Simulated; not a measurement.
# What other settings do to the phonons of SiCl3 (built on the sites of a database entry of SnI3), part 2 of 2

Which inputs matter for the phonons of SiCl3 (built on the sites of a database entry of SnI3), and which break the run?

DFT PBE, scalar-relativistic, plane waves, norm-conserving pseudopotentials.

So far, highest frequency on the path or at a solved wavevector (cm⁻¹): step 3 (response at finite wavevector) 327.

The structure was built from a prototype and need not be the compound's stable phase.

## Step 4: Test: SCF threshold 1e-05 eV

The change under test: SCF threshold 1e-05 eV. Left out, the threshold of a response run is 1e-10 eV or tighter, since second derivatives need a tighter ground state than energies do; the typed value is looser. Against the base run the input also has a cap on SCF iterations.

input.yaml reads:

```yaml
crystal:
  lattice:
    - [4.7349396865, 0.0, 0.0]
    - [0.0, 4.7349396865, 0.0]
    - [0.0, 0.0, 4.7349396865]
  atoms:
    - { symbol: Si, position: [0.0, 0.0, 0.0] }
    - { symbol: Cl, position: [0.5, 0.0, 0.0] }
    - { symbol: Cl, position: [0.0, 0.0, 0.5] }
    - { symbol: Cl, position: [0.0, 0.5, 0.0] }
kpoints:
  mp_grid: { grid: [10, 10, 10] }
hamiltonian:
  xc: pbe
  pseudopotentials: { kind: nc }
scf:
  occupations: { method: methfessel_paxton, width: 0.2 }
  max_iter: 100
  convergence: { dr2_threshold: 1.0e-05 }
output:
  eigenvalues: true
phonons:
  method: dfpt
  qmesh: [2, 2, 2]
  temperatures: { t_max: 1000, t_step: 50 }
  qpath:
    path:
      - [[0.0, 0.0, 0.0], [0.0, 0.5, 0.0], [0.5, 0.5, 0.0], [0.0, 0.0, 0.0], [0.5, 0.5, 0.5], [0.0, 0.5, 0.0]]
      - [[0.5, 0.5, 0.5], [0.5, 0.5, 0.0]]
    npoints: 10
```

On the command line:

```bash
$ dft run input.yaml --threads 4 --pin off --max-ram 14336MiB --backend cpu --events-out ev --progress --plain --runs-dir out
```

Numbers of over 12 decimals in the logs are rounded to 6 here.

Log:

```text
Engine: dft, aarch64-unknown-linux-gnu
Pseudopotentials: kind: nc
Pseudopotential: Si, nc, valence charge 4, recommended cutoff 489.804952 eV (normal), Si.nc.paw
Pseudopotential: Cl, nc, valence charge 7, recommended cutoff 789.130201 eV (normal), Cl.nc.paw (PseudoDojo's, or run here from an input of PseudoDojo's: the run reads no file of this project's for it)
Functional definition: PBE
  parameter kappa = 0.804
  parameter beta = 0.066725
  exchange = pbe_x(kappa = kappa, mu = beta*pi^2/3)
  correlation = pbe_c(beta = beta)
Crystal: 4 atoms, lattice volume = 106.156 Å³
Basis set: ecut = 789.130201 eV, 5377 PW (Γ), exchange–correlation on 90×90×90 points (8 copies of the dense FFT grid, shifted against one another)
Bands: 17, of which v1, the nominal top of the filled ones, is band 13 counted from 1 (12 counted from 0)
Symmetry: 48 space group operations
k-points: 56 of 1000
Non-local potential: Si, projectors of the file, l = 0: 2, l = 1: 2, l = 2: 2
Non-local potential: Cl, projectors of the file, l = 0: 2, l = 1: 2, l = 2: 2
Initial density: superposition of atomic densities (chi_scale 0.1, normalization cell, long waves kept (reshape's long-wave potential 0.02 eV rms))
Initial wavefunctions: pseudopotential atomic-orbital guess
Functional: x = pbe(κ = 0.804, μ = 0.219515), c = pbe(β = 0.066725)
SCF iter   1: F=—  HF=-1456.343293 eV  |F-HF|=—  |Δ(HF+E_count)|=         —  Δρ=2.07e-2  dr2=4.44e-1  ethr=3.10e-3  ⟨swp⟩=8.9  Hψ=6651  notcnv=0
preconditioner: auto → Resta (q_TF=auto, 2.144 Å⁻¹)  ε∞=3.4  [insulator: Δε(μ)=0.179 eV  Ē_g=11.630 eV  σ=0.200 eV  W_gap=0.52  n_scr=18 (ndim 8)  ℏωp=18.0 eV  f_vac=0.143  D(μ)=0.53/eV (n_scr^D=0)  ε∞_Penn≈3.4]
SCF iter   2: F=—  HF=-1456.248477 eV  |F-HF|=—  |Δ(HF+E_count)|=   9.48e-2  S|Δr|=    0.00e0  Δρ=1.01e-2  dr2=6.69e-2  ethr=1.77e-3  ⟨swp⟩=2.8  Hψ=1855  notcnv=0
preconditioner: auto → none  [metal: Δε(μ)=0.064 eV  Ē_g=11.456 eV  σ=0.200 eV  W_gap=0.27  n_scr=18 (ndim 8)  ℏωp=18.0 eV  f_vac=0.152  D(μ)=0.55/eV (n_scr^D=0)]
SCF iter   3: F=—  HF=-1456.247313 eV  |F-HF|=—  |Δ(HF+E_count)|=   1.16e-3  S|Δr|=    0.00e0  Δρ=2.00e-3  dr2=3.42e-3  ethr=2.67e-4  ⟨swp⟩=2.5  Hψ=1586  notcnv=0
SCF iter   4: F=—  HF=-1456.247718 eV  |F-HF|=—  |Δ(HF+E_count)|=   4.05e-4  S|Δr|=    0.00e0  Δρ=2.54e-4  dr2=4.06e-5  ethr=1.37e-5  ⟨swp⟩=2.1  Hψ=1548  notcnv=0  defer=7
SCF iter   5: F=-1456.247771 eV  HF=-1456.247770 eV  |F-HF|=1.27e-6  |Δ(HF+E_count)|=   5.13e-5  S|Δr|=    0.00e0  Δρ=6.84e-5  dr2=2.60e-6  ethr=4.00e-8  ⟨swp⟩=19.7  Hψ=11868  notcnv=0
SCF 1 converged in 5 iterations: F = -1456.247771 eV  dr2 = 2.60e-6
  Residual-converged pass: ⟨swp⟩=1.1  Hψ=1184  notcnv=0  max |occ|·‖R‖ = 7.1e-9 eV (tolerance 1.0e-8 eV)  dr2=2.60e-6  max |Δocc| = 1.3e-13
phonons: the bands overlap, so this run is a metal and interpolates without the dipole-dipole term. If the crystal is really an insulator or semiconductor, its LO-TO splitting is missing
NSCF: frozen V_eff on 56 k-points
WARN: eigensolver did not converge in 4 slots of this pass, the one above among them; of largest residual over every band (k=25): 1 band(s) unlocked (lowest unlocked band 16, counted from 0; max residual 5.42e-2 eV among the unlocked bands, 5.42e-2 eV over every band); of lowest unlocked band (k=5): band 16
NSCF: frozen V_eff on 216 k-points
DFPT response loops at q = (0, 0, 0) (fractional): preconditioner auto → none (partly filled bands, converged f_vac=0.166); β = 0.50; Broyden in place of MSR1
NSCF: frozen V_eff on 432 k-points
DFPT response loops at q = (0, 0, -0.5) (fractional): mixed as the last ones told, above
NSCF: frozen V_eff on 432 k-points
DFPT response loops at q = (0, -0.5, -0.5) (fractional): mixed as the last ones told, above
NSCF: frozen V_eff on 432 k-points
DFPT response loops at q = (-0.5, -0.5, -0.5) (fractional): mixed as the last ones told, above
```

Elapsed: 6.2 min, on 4 threads of Arm Neoverse V1, shared host; peak memory 2.3 GiB.

Residual by cycle:

cycle, log10 residual and a bar from the least value:
```
        1       -0.4 ##############################
        2       -1.2 #########################
        3       -2.5 ##################
        4       -4.4 #######
        5       -5.6
```

The run was cut off at its time limit.

After 5 cycles the residual stands at 2.6e-6.

The program's message: “Warning: RAYON_NUM_THREADS=4 ignored (”

The fault put into the input: an SCF threshold too loose for phonons.

## Step 5: Test: response accuracy low

The change under test: response accuracy low. The key sets when the response loops end.

Changes to input.yaml since step 4:

```diff
@@ -17,4 +17,2 @@
   occupations: { method: methfessel_paxton, width: 0.2 }
-  max_iter: 100
-  convergence: { dr2_threshold: 1.0e-05 }
 output:
@@ -30 +28,2 @@
     npoints: 10
+  response_accuracy: low
```

Log:

```text
Engine: dft, aarch64-unknown-linux-gnu
Pseudopotentials: kind: nc
Pseudopotential: Si, nc, valence charge 4, recommended cutoff 489.804952 eV (normal), Si.nc.paw
Pseudopotential: Cl, nc, valence charge 7, recommended cutoff 789.130201 eV (normal), Cl.nc.paw (PseudoDojo's, or run here from an input of PseudoDojo's: the run reads no file of this project's for it)
Functional definition: PBE
  parameter kappa = 0.804
  parameter beta = 0.066725
  exchange = pbe_x(kappa = kappa, mu = beta*pi^2/3)
  correlation = pbe_c(beta = beta)
Crystal: 4 atoms, lattice volume = 106.156 Å³
Basis set: ecut = 789.130201 eV, 5377 PW (Γ), exchange–correlation on 90×90×90 points (8 copies of the dense FFT grid, shifted against one another)
Bands: 17, of which v1, the nominal top of the filled ones, is band 13 counted from 1 (12 counted from 0)
Symmetry: 48 space group operations
k-points: 56 of 1000
Non-local potential: Si, projectors of the file, l = 0: 2, l = 1: 2, l = 2: 2
Non-local potential: Cl, projectors of the file, l = 0: 2, l = 1: 2, l = 2: 2
Initial density: superposition of atomic densities (chi_scale 0.1, normalization cell, long waves kept (reshape's long-wave potential 0.02 eV rms))
Initial wavefunctions: pseudopotential atomic-orbital guess
Functional: x = pbe(κ = 0.804, μ = 0.219515), c = pbe(β = 0.066725)
SCF iter   1: F=—  HF=-1456.343293 eV  |F-HF|=—  |Δ(HF+E_count)|=         —  Δρ=2.07e-2  dr2=4.44e-1  ethr=3.10e-3  ⟨swp⟩=8.9  Hψ=6651  notcnv=0
preconditioner: auto → Resta (q_TF=auto, 2.144 Å⁻¹)  ε∞=3.4  [insulator: Δε(μ)=0.179 eV  Ē_g=11.630 eV  σ=0.200 eV  W_gap=0.52  n_scr=18 (ndim 8)  ℏωp=18.0 eV  f_vac=0.143  D(μ)=0.53/eV (n_scr^D=0)  ε∞_Penn≈3.4]
SCF iter   2: F=—  HF=-1456.248477 eV  |F-HF|=—  |Δ(HF+E_count)|=   9.48e-2  S|Δr|=    0.00e0  Δρ=1.01e-2  dr2=6.69e-2  ethr=1.77e-3  ⟨swp⟩=2.8  Hψ=1855  notcnv=0
preconditioner: auto → none  [metal: Δε(μ)=0.064 eV  Ē_g=11.456 eV  σ=0.200 eV  W_gap=0.27  n_scr=18 (ndim 8)  ℏωp=18.0 eV  f_vac=0.152  D(μ)=0.55/eV (n_scr^D=0)]
SCF iter   3: F=—  HF=-1456.247313 eV  |F-HF|=—  |Δ(HF+E_count)|=   1.16e-3  S|Δr|=    0.00e0  Δρ=2.00e-3  dr2=3.42e-3  ethr=2.67e-4  ⟨swp⟩=2.5  Hψ=1586  notcnv=0
SCF iter   4: F=—  HF=-1456.247741 eV  |F-HF|=—  |Δ(HF+E_count)|=   4.27e-4  S|Δr|=    0.00e0  Δρ=2.54e-4  dr2=4.06e-5  ethr=1.37e-5  ⟨swp⟩=2.1  Hψ=1541  notcnv=0
SCF iter   5: F=—  HF=-1456.247792 eV  |F-HF|=—  |Δ(HF+E_count)|=   5.14e-5  S|Δr|=    0.00e0  Δρ=6.77e-5  dr2=2.50e-6  ethr=1.62e-7  ⟨swp⟩=2.4  Hψ=1642  notcnv=0
SCF iter   6: F=—  HF=-1456.247772 eV  |F-HF|=—  |Δ(HF+E_count)|=   2.05e-5  S|Δr|=    0.00e0  Δρ=3.06e-6  dr2=7.80e-9  ethr=9.99e-9  ⟨swp⟩=2.2  Hψ=1529  notcnv=0  defer=10
SCF iter   7: F=—  HF=-1456.247772 eV  |F-HF|=—  |Δ(HF+E_count)|=   7.40e-9  S|Δr|=    0.00e0  Δρ=8.32e-7  dr2=7.69e-10  ethr=3.12e-11  ⟨swp⟩=2.6  Hψ=1692  notcnv=0  defer=11
SCF iter   8: F=—  HF=-1456.247772 eV  |F-HF|=—  |Δ(HF+E_count)|=  7.28e-11  S|Δr|=    0.00e0  Δρ=8.68e-8  dr2=1.14e-11  ethr=3.08e-12  ⟨swp⟩=2.4  Hψ=1640  notcnv=0  defer=11
SCF iter   9: F=-1456.247772 eV  HF=-1456.247772 eV  |F-HF|=2.27e-13  |Δ(HF+E_count)|=  4.55e-13  S|Δr|=    0.00e0  Δρ=1.73e-8  dr2=4.22e-13  ethr=1.00e-12  ⟨swp⟩=10.4  Hψ=6122  notcnv=0
SCF 1 converged in 9 iterations: F = -1456.247772 eV  dr2 = 4.22e-13
phonons: the bands overlap, so this run is a metal and interpolates without the dipole-dipole term. If the crystal is really an insulator or semiconductor, its LO-TO splitting is missing
NSCF: frozen V_eff on 56 k-points
WARN: eigensolver did not converge in 4 slots of this pass, the one above among them; of largest residual over every band (k=25): 1 band(s) unlocked (lowest unlocked band 16, counted from 0; max residual 5.93e-2 eV among the unlocked bands, 5.93e-2 eV over every band); of lowest unlocked band (k=5): band 16
NSCF: frozen V_eff on 216 k-points
DFPT response loops at q = (0, 0, 0) (fractional): preconditioner auto → none (partly filled bands, converged f_vac=0.166); β = 0.50; Broyden in place of MSR1
NSCF: frozen V_eff on 432 k-points
DFPT response loops at q = (0, 0, -0.5) (fractional): mixed as the last ones told, above
NSCF: frozen V_eff on 432 k-points
DFPT response loops at q = (0, -0.5, -0.5) (fractional): mixed as the last ones told, above
```

It took 2.5 min on 4 threads; peak memory 2.2 GiB.

The run was cut off at the time limit after its SCF cycle had converged; no result of it is taken.

The program's message: “Warning: RAYON_NUM_THREADS=4 ignored (”

## Step 6: Outcome

```json
{
 "highest optical mode at the zone centre (no LO-TO term), base": "188 cm⁻¹",
 "lowest optical zone-centre mode, base": "-258 cm⁻¹"
}
```

In words: With SCF threshold 1e-05 eV the run was stopped at its time limit after 374 s, which says nothing on the setting. With response accuracy low the run was stopped at its time limit after 149 s, which says nothing on the setting. The base run itself has imaginary modes: it ran to its end, but the structure is not a minimum. With no gap, or one that is small against the smearing, the frequencies hang on the k mesh and the smearing, most of all near Kohn anomalies. The phonon runs are without spin polarisation, although the cell has an odd electron count. A phonon run warned that its eigensolver left some bands unconverged in a pass. The starting cell was built on a prototype and not taken from a measurement, so the phase need not exist. These are harmonic frequencies at zero temperature: anharmonic shifts, linewidths and thermal expansion are left out.

[Logs are printed without paths, hosts, clocks, repeated set-up lines and the standing remarks that a program may print on its own settings, such as how far it seeks lower states.]

[Hosts, paths, dates, database ids (printed as entryN), source tags and the programs' standing remarks are cut or masked in the printed files.]
